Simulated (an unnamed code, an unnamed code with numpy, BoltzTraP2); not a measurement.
# MgSnO2 (invented, alpha-NaFeO2 type): band edges, effective masses and transport, part 3 of 3

How do electrons and holes move in MgSnO2 (invented, alpha-NaFeO2 type)? Find the band edges, their curvature and the transport coefficients against doping.

unnamed code; DFT PBEsol, scalar-relativistic, plane waves, PAW.

So far. Step 6 (Band mesh and path): The path shows an indirect gap of 0.09 eV (valence top at T, conduction bottom at F). The least direct gap is 1.28 eV. Step 9 (Effective masses): The refined gap is 0.086 eV, 80 meV under the value on the ground-state mesh, which misses an extremum.

**10. Transport from the interpolated bands**

The bands are interpolated by star functions and summed on a fine mesh. With rigid bands and one relaxation time τ, the Seebeck coefficient is free of τ and the conductivities scale with it.

This step: DFT PBEsol, scalar-relativistic, plane waves, PAW (unnamed code with numpy post-processing).

Numbers from this step:

```
hole density-of-states mass at 300 K     : 1.65 m_e, all valleys
electron density-of-states mass at 300 K : 0.865 m_e, all valleys; rough where light
gap used                                 : 0.0856 eV
```

Rigid bands, constant relaxation time; rows that the mesh does not resolve are left out; y agrees with x. Transport, by row, the first 40 of 48 rows:

```csv
T (K),"doping (cm^-3, + holes)",mu - E_VBM (eV),S x (uV/K),S z (uV/K),sigma/tau x (1/(Ω m s)),sigma/tau z (1/(Ω m s)),kappa_e/tau x (W/(m K s)),kappa_e/tau z (W/(m K s)),S² sigma/tau x (W/(m K² s)),S² sigma/tau z (W/(m K² s)),"R_H, B along z (cm³/C)",Lorenz number (1e-8 V²/K²),conductivity mass (m_e),minority/majority carriers,mean S with tau ~ 1/DOS (uV/K)
300,-1.00e21,0.4703,-29.7,-24.4,5.84e19,6.22e19,4.23e14,4.46e14,5.15e10,3.71e10,-0.00576,2.41,0.472,6.70e-10,-13.5
300,-3.00e20,0.2649,-59.5,-55.6,1.84e19,2.23e19,1.28e14,1.53e14,6.52e10,6.89e10,-0.0199,2.3,0.429,6.30e-6,-35.4
300,-1.00e20,0.1683,-110.2,-106.7,6.34e18,8.01e18,4.09e13,5.23e13,7.70e10,9.12e10,-0.0599,2.16,0.409,7.90e-4,-76.3
300,-3.00e19,0.1099,-184.8,-163.3,2.00e18,2.62e18,1.45e13,3.00e13,6.82e10,6.98e10,-0.192,2.97,0.393,0.025,-143.9
300,-1.00e19,0.0788,-223.5,-103.6,8.48e17,1.30e18,1.28e13,4.48e13,4.24e10,1.40e10,-0.431,7.82,-,0.2,-186.5
300,-3.00e18,0.0634,-201.1,25.8,5.53e17,1.10e18,1.62e13,5.34e13,2.24e10,7.33e8,-0.595,12.9,-,0.6,-180.8
300,-1.00e18,0.0587,-180.1,75.3,4.93e17,1.10e18,1.76e13,5.41e13,1.60e10,6.22e9,-0.628,14.3,-,0.84,-169.9
300,-1.00e17,0.0566,-167.8,97.5,4.70e17,1.11e18,1.83e13,5.40e13,1.32e10,1.05e10,-0.636,14.8,-,0.98,-163.2
300,1.00e17,0.0561,-164.8,102.4,4.65e17,1.11e18,1.84e13,5.40e13,1.26e10,1.16e10,-0.637,14.9,-,0.98,-161.6
300,1.00e18,0.054,-150.3,123.8,4.45e17,1.12e18,1.91e13,5.37e13,1.01e10,1.73e10,-0.639,15.2,-,0.84,-153.5
300,3.00e18,0.0495,-112.1,167.3,4.10e17,1.18e18,2.05e13,5.22e13,5.15e9,3.31e10,-0.621,15.5,-,0.61,-132
300,1.00e19,0.0356,50.5,258.1,3.67e17,1.56e18,2.29e13,4.47e13,9.37e8,1.04e11,-0.371,13.2,-,0.22,-39.1
300,3.00e19,0.0109,285.7,279.3,5.34e17,3.22e18,1.79e13,3.89e13,4.36e10,2.51e11,0.0811,5.8,-,0.035,92.6
300,1.00e20,-0.0243,297.9,220.3,1.60e18,9.17e18,1.49e13,7.08e13,1.42e11,4.45e11,0.0678,2.71,0.685,0.0028,89.3
300,3.00e20,-0.0623,220.4,165.6,5.18e18,2.32e19,3.08e13,1.61e14,2.52e11,6.36e11,0.023,2.21,0.756,2.20e-4,49.4
300,1.00e21,-0.1157,127.6,110,1.82e19,6.28e19,1.01e14,4.00e14,2.96e11,7.59e11,0.00656,2.02,0.853,8.40e-6,54.6
600,-1.00e21,0.4636,-58.8,-48.4,5.82e19,6.10e19,8.16e14,8.28e14,2.01e11,1.43e11,-0.00573,2.31,0.477,3.90e-5,-28.1
600,-3.00e20,0.2532,-109.4,-97.7,1.84e19,2.19e19,2.54e14,3.25e14,2.21e11,2.09e11,-0.0195,2.36,0.435,0.0076,-71.2
600,-1.00e20,0.1543,-148.6,-95.2,7.42e18,9.83e18,1.65e14,3.65e14,1.64e11,8.91e10,-0.0478,4.69,-,0.13,-120.4
600,-3.00e19,0.1107,-129.7,-3.1,4.67e18,7.44e18,1.98e14,4.87e14,7.86e10,70400000,-0.0671,8.78,-,0.54,-143.5
600,-1.00e19,0.0984,-108.8,41.1,4.16e18,7.24e18,2.16e14,5.12e14,4.93e10,1.22e10,-0.0693,10.1,-,0.82,-146.9
600,-3.00e18,0.0942,-99.4,57.3,4.02e18,7.23e18,2.22e14,5.18e14,3.97e10,2.37e10,-0.0693,10.5,-,0.94,-147.4
600,-1.00e18,0.093,-96.6,61.9,3.98e18,7.23e18,2.24e14,5.19e14,3.71e10,2.77e10,-0.0692,10.6,-,0.98,-147.5
600,-1.00e17,0.0925,-95.3,64,3.96e18,7.24e18,2.25e14,5.20e14,3.60e10,2.96e10,-0.0691,10.7,-,1,-147.5
600,1.00e17,0.0923,-95,64.5,3.96e18,7.24e18,2.25e14,5.20e14,3.57e10,3.01e10,-0.0691,10.7,-,1,-147.5
600,1.00e18,0.0918,-93.6,66.5,3.94e18,7.24e18,2.26e14,5.20e14,3.46e10,3.20e10,-0.069,10.7,-,0.98,-147.6
600,3.00e18,0.0906,-90.6,71.1,3.91e18,7.25e18,2.27e14,5.21e14,3.21e10,3.67e10,-0.0688,10.8,-,0.94,-147.6
600,1.00e19,0.0866,-79.4,87.1,3.79e18,7.29e18,2.33e14,5.23e14,2.39e10,5.53e10,-0.0678,11.1,-,0.82,-147.4
600,3.00e19,0.0756,-43.2,129.4,3.55e18,7.57e18,2.48e14,5.20e14,6.62e9,1.27e11,-0.0621,11.5,-,0.56,-144.4
600,1.00e20,0.0439,89.2,218.9,3.47e18,9.85e18,2.59e14,4.59e14,2.77e10,4.72e11,-0.0264,9.7,-,0.19,-111.3
600,3.00e20,-0.0085,220.5,239.5,5.70e18,2.02e19,1.90e14,3.93e14,2.77e11,1.16e12,0.0108,4.08,0.828,0.029,-0.7
600,1.00e21,-0.0855,182.7,176.3,1.67e19,5.76e19,1.95e14,6.85e14,5.56e11,1.79e12,0.00623,1.97,0.931,0.0021,73.3
900,-1.00e21,0.4524,-85.7,-69.3,5.79e19,5.94e19,1.20e15,1.19e15,4.25e11,2.86e11,-0.00567,2.28,0.484,0.0022,-43.4
900,-3.00e20,0.2444,-130.4,-86.8,2.04e19,2.46e19,5.76e14,1.04e15,3.48e11,1.85e11,-0.0167,3.72,-,0.098,-94
900,-1.00e20,0.1682,-122,-16.1,1.26e19,1.80e19,6.31e14,1.42e15,1.87e11,4.67e9,-0.0247,6.9,-,0.46,-121.1
900,-3.00e19,0.1426,-101.6,32.5,1.08e19,1.72e19,6.92e14,1.53e15,1.12e11,1.82e10,-0.0261,8.33,-,0.8,-128.6
900,-1.00e19,0.1356,-93.5,47.4,1.04e19,1.72e19,7.10e14,1.56e15,9.14e10,3.86e10,-0.0262,8.68,-,0.93,-130.2
900,-3.00e18,0.1332,-90.5,52.7,1.03e19,1.72e19,7.17e14,1.56e15,8.45e10,4.77e10,-0.0261,8.79,-,0.98,-130.7
900,-1.00e18,0.1325,-89.6,54.1,1.03e19,1.72e19,7.18e14,1.56e15,8.26e10,5.04e10,-0.0261,8.82,-,0.99,-130.9
900,-1.00e17,0.1322,-89.2,54.8,1.03e19,1.72e19,7.19e14,1.56e15,8.17e10,5.17e10,-0.0261,8.84,-,1,-130.9
```

Mean of the diagonal. Seebeck coefficient against p-type doping:

```csv
p-type doping (cm^-3),300 K (μV/K),600 K (μV/K),900 K (μV/K)
1.0e17,-75.8,-41.8,-41.1
1.0e18,-58.9,-40.2,-40.6
3.0e18,-19,-36.7,-39.5
1.0e19,120,-23.9,-35.6
3.0e19,284,14.4,-24.1
1.0e20,272,132,17.8
3.0e20,202,227,118
1.0e21,122,180,188
```

Table of density of states by energy, zero at the valence-band maximum; read off at these points:

```csv
energy (eV),density of states (states/eV/cell)
-1.50,0.06
-1.40,0.223
-1.30,0.351
-1.20,0.488
-1.10,0.734
-1.00,1.17
-0.90,1.34
-0.80,1.60
-0.70,2.19
-0.60,2.52
-0.50,3.20
-0.40,2.18
-0.30,1.99
-0.20,1.44
-0.10,0.825
0.00,0.011
0.10,0.029
0.20,0.092
0.30,0.140
0.40,0.185
0.50,0.228
0.60,0.262
0.70,0.330
0.80,0.378
0.90,0.427
1.00,0.543
1.10,0.667
1.20,0.855
1.30,1.31
1.32,1.31
1.40,1.20
1.50,1.07
```

The hot, lightly doped rows show conduction by both carriers. Its onset is set by the gap, which a semilocal level does not get right.

Settings: bands on 18×18×18 points, 3241 star functions (5 a point), sums on 120×120×120; no shift of the gap.

The thermal density-of-states mass of electrons, 0.86 mₑ, agrees with 0.86 mₑ from the curvature and the valley count.

**11. BoltzTraP2**

BoltzTraP2 reads the same dense bands, as an independent check.

This step: DFT PBEsol, scalar-relativistic, plane waves, PAW; rigid bands, constant relaxation time (BoltzTraP2 26.3.1).

Command:

```console
$ btp2 -vv -n 2 interpolate -m 8 -e -0.1 -E 0.1 boltztrap.boltztrap
$ btp2 -vv -n 2 integrate interpolation.bt2 250:800:250
```

Numbers of over 12 decimals in the logs are rounded to 6 here.

Log:

```text
[... loader messages cut ...]
INFO    │ successfully loaded a VASP calculation
INFO    │ Fermi energy: 0.388311
INFO    │ Number of independent second-order linear response tensors: 2
INFO    │ Nvalence (before BANDANA) = 36.0
INFO    │ BANDANA output
INFO    │ 13 0.198127 0.300211 True
INFO    │ 14 0.216458 0.300333 True
INFO    │ 15 0.235471 0.315977 True
INFO    │ 16 0.267002 0.315977 True
INFO    │ 17 0.312692 0.386761 True
INFO    │ 18 0.389908 0.531826 True
INFO    │ 19 0.455563 0.639692 True
INFO    │ Nvalence (after BANDANA chops off low and high lying bands) = 10.0
INFO    │ there are 580 irreducible k points in the input
INFO    │ 4640 irreducible k points have been requested
INFO    │ 12 unique rotations
INFO    │ 55680 total k points in the sphere
INFO    │ 4845 irreducible k points have been generated
INFO    │ the interpolation took 1.53 s
INFO    │ about to save the results to <dir>
INFO    │ saving the results took 0.167 s
INFO    │ successfully loaded a BT2 calculation
INFO    │ Fermi energy: 0.388311
INFO    │ sucessfully loaded interpolation.bt2
INFO    │ rebuilding the bands took 1.06 s
INFO    │ computing the DOS took 0.715 s
INFO    │ smoothing the DOS took 0.000649 s
INFO    │ Temperatures: [250. 500. 750.]
INFO    │ Fermi level from DFT: 0.388311
INFO    │ Refined Fermi level: 0.388326
INFO    │ Intrinsic chemical potential for each T: [0.38867378 0.38968604 0.39088722]
INFO    │ Chemical potentials: [0.21971525 0.22011105 0.22050685 ... 0.61868099 0.61907679 0.61947259]
INFO    │ computing the FD moments took 0.314 s
INFO    │ trace output file: interpolation.trace
INFO    │ conductivity/seebeck output file: interpolation.condtens
INFO    │ Hall coefficient output file: interpolation.halltens
INFO    │ JSON output file: interpolation.btj
```

The job ended after 7.2 s (2 threads of Arm Neoverse V2, shared host; peak memory 0.77 GiB).

Resolved: 1.6 or more steps of the interpolation mesh to the thermal or Fermi wavevector, and some 400 points in the thermal shell; interpolated between the rows of .condtens and .halltens to the stated doping; y agrees with x. Transport, by row:

```csv
T (K),"doping (cm^-3, + holes)",mu - E_VBM (eV),S x (uV/K),S z (uV/K),sigma/tau x (1/(Ω m s)),sigma/tau z (1/(Ω m s)),kappa_e/tau x (W/(m K s)),kappa_e/tau z (W/(m K s)),"R_H xyz, B along z (cm³/C)",resolved by the mesh
250,-1.00e21,0.4711,-22.4,-21.7,5.96e19,6.27e19,3.43e14,3.73e14,-0.00562,yes
250,-3.00e20,0.266,-49,-47.8,1.86e19,2.25e19,1.06e14,1.30e14,-0.0197,yes
250,-1.00e20,0.171,-96,-93.1,6.30e18,8.07e18,3.52e13,4.39e13,-0.0605,no
250,-3.00e19,0.115,-167.7,-163.3,1.97e18,2.51e18,1.04e13,1.63e13,-0.195,no
250,-1.00e19,0.0837,-235.3,-175.9,7.26e17,9.90e17,5.47e12,1.77e13,-0.524,no
250,-1.00e18,0.0585,-234.3,29.2,2.93e17,6.10e17,6.91e12,2.64e13,-1.14,no
250,1.00e18,0.0484,-165.5,156.9,2.19e17,6.46e17,8.56e12,2.58e13,-1.26,no
250,1.00e19,0.0228,198.4,297.7,2.00e17,1.36e18,9.58e12,1.85e13,-0.116,no
250,3.00e19,-0.0017,334,256.7,4.32e17,3.45e18,6.87e12,2.44e13,0.195,yes
250,1.00e20,-0.0342,281.9,187.1,1.51e18,9.97e18,1.03e13,6.25e13,0.0735,no
250,3.00e20,-0.0691,202.2,141.9,5.14e18,2.40e19,2.64e13,1.45e14,0.0234,yes
250,1.00e21,-0.1188,113.4,96,1.84e19,6.34e19,8.87e13,3.45e14,0.00658,yes
500,-1.00e21,0.4665,-49.1,-40.9,5.82e19,6.16e19,6.88e14,7.08e14,-0.00574,yes
500,-3.00e20,0.2577,-94.6,-87,1.84e19,2.20e19,2.05e14,2.46e14,-0.0198,yes
500,-1.00e20,0.157,-149.2,-121.4,6.68e18,8.59e18,9.33e13,1.79e14,-0.0551,yes
500,-3.00e19,0.1048,-153.9,-42.5,3.30e18,5.06e18,1.02e14,2.65e14,-0.102,no
500,-1.00e19,0.0888,-128.6,25,2.69e18,4.70e18,1.16e14,2.93e14,-0.113,no
500,-1.00e18,0.0805,-105.6,65.5,2.46e18,4.68e18,1.25e14,3.00e14,-0.113,no
500,1.00e18,0.0789,-100.5,73.5,2.42e18,4.68e18,1.27e14,3.01e14,-0.113,no
500,1.00e19,0.0705,-68,115.5,2.25e18,4.80e18,1.35e14,3.01e14,-0.107,no
500,3.00e19,0.0571,-1.9,175.7,2.09e18,5.26e18,1.45e14,2.89e14,-0.0859,no
500,1.00e20,0.0217,183.3,253.6,2.42e18,8.54e18,1.33e14,2.35e14,-0.00244,yes
500,3.00e20,-0.0282,244,228.5,5.35e18,2.05e19,9.25e13,2.63e14,0.0178,yes
500,1.00e21,-0.0974,170.1,158.3,1.71e19,5.93e19,1.51e14,5.89e14,0.00644,yes
750,-1.00e21,0.4586,-72.8,-59.7,5.79e19,6.02e19,1.00e15,9.98e14,-0.00571,yes
750,-3.00e20,0.2471,-124.3,-100.1,1.90e19,2.26e19,3.70e14,5.70e14,-0.0186,yes
750,-1.00e20,0.1583,-134.7,-48.6,9.57e18,1.33e19,3.53e14,8.12e14,-0.0345,no
750,-3.00e19,0.1265,-110.8,19.3,7.51e18,1.20e19,4.05e14,9.36e14,-0.0393,no
750,-1.00e19,0.1166,-96.9,46,7.03e18,1.19e19,4.25e14,9.62e14,-0.0396,no
750,-1.00e18,0.1128,-90.2,56.9,6.87e18,1.19e19,4.33e14,9.69e14,-0.0394,no
750,1.00e18,0.1119,-88.7,59.4,6.84e18,1.19e19,4.35e14,9.70e14,-0.0394,no
750,1.00e19,0.1081,-81.9,70.3,6.68e18,1.19e19,4.43e14,9.76e14,-0.0392,no
750,3.00e19,0.0987,-62,97,6.37e18,1.21e19,4.61e14,9.81e14,-0.0376,no
750,1.00e20,0.0739,4.8,162,5.92e18,1.34e19,4.97e14,9.47e14,-0.0287,yes
750,3.00e20,0.022,149.7,228.5,6.95e18,2.12e19,4.51e14,7.78e14,-0.00175,yes
750,1.00e21,-0.0646,189.2,195.4,1.63e19,5.56e19,3.24e14,8.83e14,0.00539,yes
```

**12. Transport again, with the gap or the interpolation changed**

Another number of star functions tests whether the interpolation has settled.

This step: DFT PBEsol, scalar-relativistic, plane waves, PAW (unnamed code with numpy post-processing).

This step gave:

```yaml
hole_density_of_states_mass_at_300_k: 1.67 m_e, all valleys
electron_density_of_states_mass_at_300_k: 0.857 m_e, all valleys; rough where light
```

Mean of the diagonal. Seebeck coefficient against n-type doping:

```csv
n-type doping (cm^-3),300 K (μV/K),600 K (μV/K),900 K (μV/K)
1.0e17,-,-42.2,-41.4
1.0e18,-,-43.8,-41.9
3.0e18,-,-47.2,-43
1.0e19,-,-58.9,-46.8
3.0e19,-178,-87.7,-57.1
1.0e20,-110,-131,-87
3.0e20,-58.5,-106,-116
1.0e21,-28.5,-55.1,-80.1
```

Mean of the diagonal. The Seebeck coefficient by p-type doping:

```csv
p-type doping (cm^-3),300 K (μV/K),600 K (μV/K),900 K (μV/K)
1.0e17,-,-41.8,-41.3
1.0e18,-,-40.3,-40.8
3.0e18,-,-36.7,-39.7
1.0e19,119,-23.9,-35.8
3.0e19,281,14.5,-24.3
1.0e20,270,133,17.6
3.0e20,201,227,117
1.0e21,122,180,188
```

The hot, lightly doped rows show conduction by both carriers. Its onset is set by the gap, which a semilocal level does not get right.

Settings: bands on 18×18×18 points, 670 star functions (1 a point), sums on 72×72×72; no shift of the gap.

For p-type 1e18 cm⁻³ at 900 K the Seebeck coefficient goes from -41 to -41 µV/K.

**13. Outcome**

- gap: 0.086 eV, indirect
- valence-band maximum: T
- conduction-band minimum: F
- electron masses (mₑ): 0.253, 0.483, 0.582
- electron valleys: 3
- hole masses (mₑ): 0.14, 2.89, 2.93
- Seebeck coefficient at 300 K, n-type 1e19 cm⁻³ (x, y, z): -224, -224, -104 µV/K
- Seebeck coefficient at 300 K, p-type 1e19 cm⁻³ (x, y, z): 50, 50, 258 µV/K

What this shows: MgSnO2 (invented, alpha-NaFeO2 type) has an indirect gap of 0.09 eV at this level, from T to F, with conductivity masses of 0.39 mₑ (from the curvature) for electrons and 0.38 mₑ for holes. The conduction valley is anisotropic: its heaviest mass is 2.3 times its lightest. At 1e20 cm⁻³ and 300 K the power factor over τ is larger for holes, by a factor of 3.0; equal relaxation times are assumed, which favours heavy bands. At low doping and high temperature, carriers excited across this gap cut the Seebeck coefficient and raise the Lorenz number. Semilocal functionals usually give gaps that are too small, and light masses that are too light along with them. Spin–orbit coupling is left out, which can shift and split bands of the heavier elements. The structure was built on a prototype and is not known to exist; its stability against other structures was not tested. Heavy hole masses rest on level differences of a few meV, which the changing plane-wave count disturbs at this cutoff; they can be off by a quarter.

[Launcher and loader lines and one remark on files are left out of these logs.]

[Logs are printed without paths, hosts, clocks, repeated set-up lines and the standing remarks that a program may print on its own settings, such as how far it seeks lower states.]

[Hosts, paths, dates, database ids (printed as entryN), source tags and the programs' standing remarks are cut or masked in the printed files.]
